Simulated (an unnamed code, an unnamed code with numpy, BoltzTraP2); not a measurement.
# KAgBr2 (invented, alpha-NaFeO2 type): polar coupling, polarons and model mobilities

Aim: how strongly do carriers in KAgBr2 (invented, alpha-NaFeO2 type) couple to the lattice, and what mobility can be expected? The cell was relaxed beforehand at this level; its volume lies 16.7 % under that of the starting entry.

Main program and level: unnamed code; DFT PBEsol, scalar-relativistic, plane waves, PAW.

Report form: the programs' logs are mostly left out.

### Step 1. The structure

The structure is trigonal, space group R-3m (No. 166). Conventional cell: a = 4.313 Å, b = 4.313 Å, c = 20.800 Å, α = 90.00°, β = 90.00°, γ = 120.00°. Nearest to K lie 6 Br at 3.21 Å. Nearest to Ag lie 6 Br at 2.88 Å. Nearest to Br lie 3 Ag at 2.88 Å and 3 K at 3.21 Å. Farther neighbours and most contacts between anions are not listed.

### Step 2. Tighter thresholds

The runs that follow take small differences, which need a base closer to rest than an ordinary relaxation gives.

Contents of input.yaml:

```yaml
crystal:
  lattice:
    - [2.1562992744, 1.2449401217, 6.9332062806]
    - [-2.1562992744, 1.2449401217, 6.9332062806]
    - [0.0, -2.4898797779, 6.9332063642]
  atoms:
    - { symbol: K, position: [1.0, 0.0, 0.0] }
    - { symbol: Ag, position: [0.5, 0.5, 0.5] }
    - { symbol: Br, position: [0.2360992909, 0.2360992909, 0.2360992909] }
    - { symbol: Br, position: [0.7639007091, 0.7639007091, 0.7639007091] }
kpoints:
  mp_grid: { grid: [9, 9, 9] }
hamiltonian:
  xc: pbesol
scf:
  occupations: { method: fixed }
output:
  forces: true
  stress: true
  eigenvalues: true
  write_density: true
  write_potential: true
  elf: true
  volumetric_format: npy
relax:
  adjacent_minimum: "off"
  f_tol: 0.001
  max_steps: 60
  cell: { stress_tol: 0.01 }
```

Command:

```
$ dft run input.yaml --threads 2 --pin off --max-ram 5120MiB --backend cpu --events-out ev --progress --plain --runs-dir out
```

The job ended after 9.2 s (2 threads of AMD EPYC 9R45, shared host; peak memory 0.56 GiB; 18 s of CPU time).

Little changed from the start: no atom moved by 0.005 Å and no cell edge by 0.1 %.

This step gave:

| Quantity | Value |
| --- | --- |
| free energy | -14515.1159 eV |
| pressure | 0.004020 GPa |
| energy per atom | -3628.7790 eV |
| volume per atom | 27.94 Å³ |
| VBM k | 0.4444, 0.4444, 0.4444 |
| CBM k | 0, 0, 0 |
| gap on the ground-state mesh | 2.098 eV |
| direct gap on the ground-state mesh | 2.232 eV |

### Step 3. Effective masses

Central differences along 13 directions give the curvature at each extremum. Two step lengths are used, which the caption names.

Contents of input.yaml:

```yaml
crystal:
  lattice:
    - [2.1569299004, 1.2453042138, 6.9334072481]
    - [-2.1569299004, 1.2453042138, 6.9334072481]
    - [0.0, -2.4906079621, 6.9334073317]
  atoms:
    - { symbol: K, position: [1.0, 0.0, 0.0] }
    - { symbol: Ag, position: [0.5, 0.5, 0.5] }
    - { symbol: Br, position: [0.2360985182, 0.2360985182, 0.2360985182] }
    - { symbol: Br, position: [0.7639014818, 0.7639014818, 0.7639014818] }
kpoints:
  mp_grid: { grid: [9, 9, 9] }
hamiltonian:
  xc: pbesol
scf:
  occupations: { method: gaussian, width: 0.01 }
  n_extra_bands: 10
output:
  eigenvalues: true
  eigenstates:
    kpoints:
      - [0.0, 0.0, 0.0]
      - [0.002746288, -0.002746288, 0.0]
      - [0.001585571, 0.001585571, -0.003171141]
      - [0.008827888, 0.008827888, 0.008827888]
      - [0.003063087, -0.000820751, -0.002242335]
      - [0.000820751, -0.003063087, 0.002242335]
      - [0.008184179, 0.00430034, 0.00624226]
      - [-0.00430034, -0.008184179, -0.00624226]
      [... 151 more points cut here ...]
checkpoint:
  read: start.run
  write: ck
  compress: false
  write_wavefunctions: false
  write_every: 100000
```

The job ended after 6 s (2 threads; peak memory 0.57 GiB; 12 s of CPU time).

Numbers from this step:

- free energy: -14515.1160 eV
- gap: 2.095 eV
- least direct gap at the extrema: 2.232 eV

Principal masses from central differences at 0.008 and 0.03 1/Å; none where several bands meet, where no mass tensor could be fitted or where the gap at the point is too small for a parabola. Band extrema:

```csv
band,point,k1,k2,k3,valleys in the zone,degeneracy,E - E_VBM (eV),direct gap there (eV),m1 (m_e),m2 (m_e),m3 (m_e),DOS mass of one valley (m_e),conductivity mass (m_e),non-parabolicity (1/eV)
conduction,Γ,0,0,0,1,1,2.095,2.232,0.278,0.278,0.312,0.288,0.288,-
valence,T,-0.5,-0.5,-0.5,1,2,0,3.269,-,-,-,-,-,-
valence,L,0,0,-0.5,3,1,-0.0909,4.322,0.627,2.76,18.6,3.18,1.49,-
```

The refined gap is 2.095 eV, 4 meV under the value on the ground-state mesh, which misses an extremum.

### Step 4. Deformation potentials

Levels of different cells share no zero. Differences between bands need none; single edges are taken against a deep semicore band.

This step: DFT PBEsol, scalar-relativistic, plane waves, PAW (unnamed code with numpy post-processing).

Numbers from this step:

| Property | Result |
| --- | --- |
| modulus for uniform scaling (Voigt) | 29.1 GPa |
| conduction volume potential | -3.255 eV, from the deepest semicore band |
| valence volume potential | -1.92 eV, from the deepest semicore band |
| longitudinal constants | 37.9, 37.9, 36.8 GPa, along x, y and z of the run's Cartesian frame, ions relaxed |
| effective acoustic potentials | 3.3, 2.4 eV, electrons and holes, as the scattering model takes them: the volume part, with a shear part where a uniaxial potential or b and d were obtained; below cubic symmetry the r.m.s. over the strain directions that were run, each counted once |
| bulk modulus | 28.8 GPa |
| volume deformation potential of the gap | -1.336 eV, dE_gap/dlnV |
| pressure coefficient of the gap | 46.9 meV/GPa |

Central differences at +-0.005; hydro per unit volume strain; mean over a degenerate set; potential at the nuclei: smooth potential under a Gaussian of 0.2 Å, mean over atoms; neither reference gives absolute potentials. Deformation, by row:

```csv
strain,band,point,kx (Å⁻¹),ky (Å⁻¹),kz (Å⁻¹),"dE/d(strain), from the electrostatic potential at the nuclei (eV)",the same from the deepest semicore band (eV),lowest branch less the mean (eV),highest branch less the mean (eV)
hydro,conduction,Γ,0,0,0,-,-3.255,-,-
hydro,valence,T,0,0,-0.453,-,-1.92,0,0
xx,conduction,Γ,0,0,0,-,-3.131,-,-
xx,valence,T,0,0,-0.453,-,-1.83,-2.05,2.05
zz,conduction,Γ,0,0,0,-,-3.457,-,-
zz,valence,T,0,0,-0.453,-,-2.001,0,0
```

One per cent more volume, by uniform scaling, moves the gap of 2.09 eV by -13 meV.

### Step 5. Zone-centre phonons and dielectric response

Polar scattering is set by the two dielectric constants and the longitudinal optical modes, which linear response at the zone centre gives.

This step: DFT PBEsol, scalar-relativistic, plane waves, PAW (unnamed code).

input.yaml, the sections that differ from step 3:

```yaml
scf:
  occupations: { method: fixed }
output:
  eigenvalues: true
phonons:
  method: dfpt
  dielectric: true
  rigid_motions: translations
# crystal, kpoints, hamiltonian: as in step 3
# checkpoint: removed
```

The job ended after 3.5 min (2 threads; peak memory 2.5 GiB).

This step gave:

```yaml
free_energy: -14515.1159 eV
point_group: -3m
```

ε∞:

```
4.04 0.00 0.00
0.00 4.04 0.00
0.00 0.00 3.54
```

ε₀ (ions relaxed, fixed cell):

```
8.75 0.00 0.00
0.00 8.75 0.00
0.00 0.00 7.49
```

Born charge (rows field, columns displacement) (e), principal values of the symmetric part by kind of site:

```csv
atom,atoms with these values,low,middle,high,mean
K1,1,1.07,1.07,1.50,1.21
Ag2,1,0.86,1.55,1.55,1.32
Br3,2,-1.31,-1.31,-1.18,-1.27
```

In full for K1:

```
1.07 0.00 0.00
0.00 1.07 0.00
0.00 0.00 1.50
```

Transverse modes. Infrared lines, with heights relative to the strongest:

```csv
position (cm⁻¹),label,"IR intensity ((D/A)^2/amu), degenerate modes summed, relative"
66,Eu,33
68,Eg,0.0
71,A2u,17
115,Eu,100
120,A1g,0.0
134,A2u,53
```

No LO-TO term; unit eigenvectors of the mass-weighted matrix. The modes at Γ (shares of kinetic energy by element, %):

```csv
mode,frequency (cm⁻¹),symmetry,K %,Ag %,Br %
1,0.0,-,13,35,52
2,0.0,-,13,35,52
3,0.0,-,13,35,52
4,66.1,Eu,14,64,22
5,66.1,Eu,14,64,22
6,67.9,Eg,0,0,100
7,67.9,Eg,0,0,100
8,71.0,A2u,1,63,36
9,114.9,Eu,73,1,26
10,114.9,Eu,73,1,26
11,119.5,A1g,0,0,100
12,133.8,A2u,86,2,12
```

Displacements in mode 4 (66.1 cm⁻¹), the largest set to 1:
```
K1   0.00 -0.78  0.00
Ag2  0.00  1.00  0.00
Br3  0.00 -0.48  0.00
Br4  0.00 -0.48  0.00
```

Displacements in mode 6 (67.9 cm⁻¹), the largest set to 1:
```
K1   0.00  0.00  0.00
Ag2  0.00  0.00  0.00
Br3  0.06 -1.00  0.00
Br4 -0.06  1.00  0.00
```

The ions raise the dielectric constant from 3.87 to 8.33, as means over the axes. At Γ itself the modes leave out the LO-TO term; with it the longitudinal polar modes lie above their transverse partners.

### Step 6. Polaron and mobility models

The masses and dielectric data now enter closed formulas: Feynman's polaron for polar coupling, and, with the potentials and the stiffness, relaxation times for acoustic, polar and impurity scattering.

This step: DFT PBEsol, scalar-relativistic, plane waves, PAW (unnamed code with numpy post-processing).

This step gave:

* electron hydrogenic level: 56.5 meV, effective-mass donor or acceptor, conductivity mass and static constant
* electron bohr radius: 15.3 Å

Parabolic valleys; elastic rates added, polar scattering with in-scattering (Rode's ladder). Electrons at 300 K, model:

```csv
n = N_ionised (cm^-3),mobility (cm²/Vs),|S| (uV/K),conductivity (S/cm),power factor (uW/cm K²)
1.00e15,71.4,941,0.0114,0.0101
1.00e16,70.9,743,0.114,0.0627
1.00e17,68.9,548,1.1,0.332
1.00e18,64.4,358,10.3,1.32
1.00e19,64.6,176,103,3.2
1.00e20,72,52,1150,3.17
```

Isotropic Froehlich model, one effective LO mode; binding, v, w, mass and radius near 0 K, while the mobility takes v and w at 300 K. Polarons, by row:

```csv
carrier,Froehlich alpha,alpha hw (meV),Feynman binding energy (meV),v,w,model mass v²/w² (band masses),radius (Å),Hellwarth mobility at 300 K (cm²/Vs)
electron,2.05,36.4,37.7,3.21,2.66,1.45,47.3,50
hole,5.68,101,112,4.44,1.9,5.46,8.97,1.48
```

300 K, model. The mobility, electron, mobility by carriers:

```csv
carriers (cm^-3),"mobility, electron, mobility (cm²/Vs)"
1.0e15,71.4
1.0e16,70.9
1.0e17,68.9
1.0e18,64.4
1.0e19,64.6
1.0e20,72
```

Models at n = N_ionised = 1e16 cm^-3; no intervalley or optical deformation scattering. Electron mobility against temperature; values in cm²/Vs:

```csv
temperature (K),Hellwarth polaron,acoustic,polar optical,impurity,total
100,135,24500,357,8810,307
150,82.7,13400,156,13800,147
200,64.8,8680,105,19300,102
300,50,4730,72.8,31400,70.9
400,42.9,3070,60.3,44600,58.6
500,38.6,2200,53.2,58900,51.4
700,33.1,1330,44.7,90000,42.6
```

Models at n = N_ionised = 1e16 cm^-3; no intervalley or optical deformation scattering. The hole mobility, Hellwarth polaron by temperature:

```csv
temperature (K),"hole mobility, Hellwarth polaron (cm²/Vs)"
100,2.93
150,1.89
200,1.63
300,1.48
400,1.42
500,1.38
700,1.31
```

Formulas: α = (e²/4πε₀ħ)(1/ε∞ − 1/ε₀)√(m/2ħω) with the density-of-states mass of one valley; Feynman's variational v and w at temperature (Ōsaka), with Hellwarth's mobility on the conductivity mass; acoustic rate ∝ D² kT g(E)/C; Brooks–Herring impurities; elastic rates added at each energy, and the polar term solved with its in-scattering on Rode's ladder of energies E ± ħω; hydrogenic level 13.6 eV · m/ε₀² on the conductivity mass. The relaxation-time rows were computed again from the same inputs, since a first pass had left out the in-scattering and read low.

The models took:

| Item | Value |
| --- | --- |
| masses from | DFT PBEsol, scalar-relativistic, plane waves, PAW  |
| coupling from | DFT PBEsol, scalar-relativistic, plane waves, PAW  |
| ε∞ | 3.874  |
| ε static | 8.331  |
| LO energy | 17.74 meV, effective (Hellwarth-Biaggio B) |
| longitudinal modulus | 37.5 GPa |
| potential reference | deepest semicore band  |
| electron DOS mass | 0.288 m_e, one valley and band |
| electron conductivity mass | 0.288 m_e |
| electron valleys or bands | 1  |
| electron deformation potential | 3.3 eV (0.5 at least) |
| hole DOS mass | 2.2 m_e, one valley and band |
| hole conductivity mass | 1.68 m_e |
| hole valleys or bands | 2  |

### Step 7. Outcome

```
electron polaron                           : α = 2.05, binding 37.7 meV, Hellwarth mobility (polar modes) 50 cm²/Vs at 300 K
hole polaron                               : α = 5.68, binding 112 meV, Hellwarth mobility (polar modes) 1.48 cm²/Vs at 300 K
electron mobility, model, 300 K, 1e17 cm⁻³ : 68.9 cm²/Vs
electron hydrogenic level                  : 56.5 meV, effective-mass donor or acceptor, conductivity mass and static constant
electron bohr radius                       : 15.3 Å
```

What this shows: The relaxation-time mobilities include in-scattering, computed again from the inputs after a first pass without it. Both carriers couple with intermediate strength, and form large polarons of raised mass. No relaxation-time mobility is given for the hole: its polar coupling is too strong for a scattering picture. The continuum model cannot tell whether a carrier traps itself on a few atoms, as holes do in many halides and oxides. Two models stand side by side: the polaron model dresses the carrier and counts polar modes alone, while the relaxation-time model keeps the bare mass and adds acoustic and impurity scattering, so their mobilities need not agree. Hellwarth's formula also reads low where kT is well under the phonon energy, by about 3kT/2ħω. For electrons at 300 K and 1e16 cm⁻³ the polar optical scattering limits the model's mobility. These are closed-form models on parabolic, isotropic bands, good for trends. They leave out intervalley, optical deformation and piezoelectric scattering, so where polar coupling is weak the mobilities can be several times too high, for holes up to ten times. Semilocal functionals usually give gaps that are too small, and light masses that are too light along with them. Spin–orbit coupling is left out, which can shift and split bands of the heavier elements. The structure was built on a prototype and is not known to exist; its stability against other structures was not tested.

[Launcher and loader lines and one remark on files are left out of these logs.]

[Logs are printed without paths, hosts, clocks, repeated set-up lines and the standing remarks that a program may print on its own settings, such as how far it seeks lower states.]

[Hosts, paths, dates, database ids (printed as entryN), source tags and the programs' standing remarks are cut or masked in the printed files.]
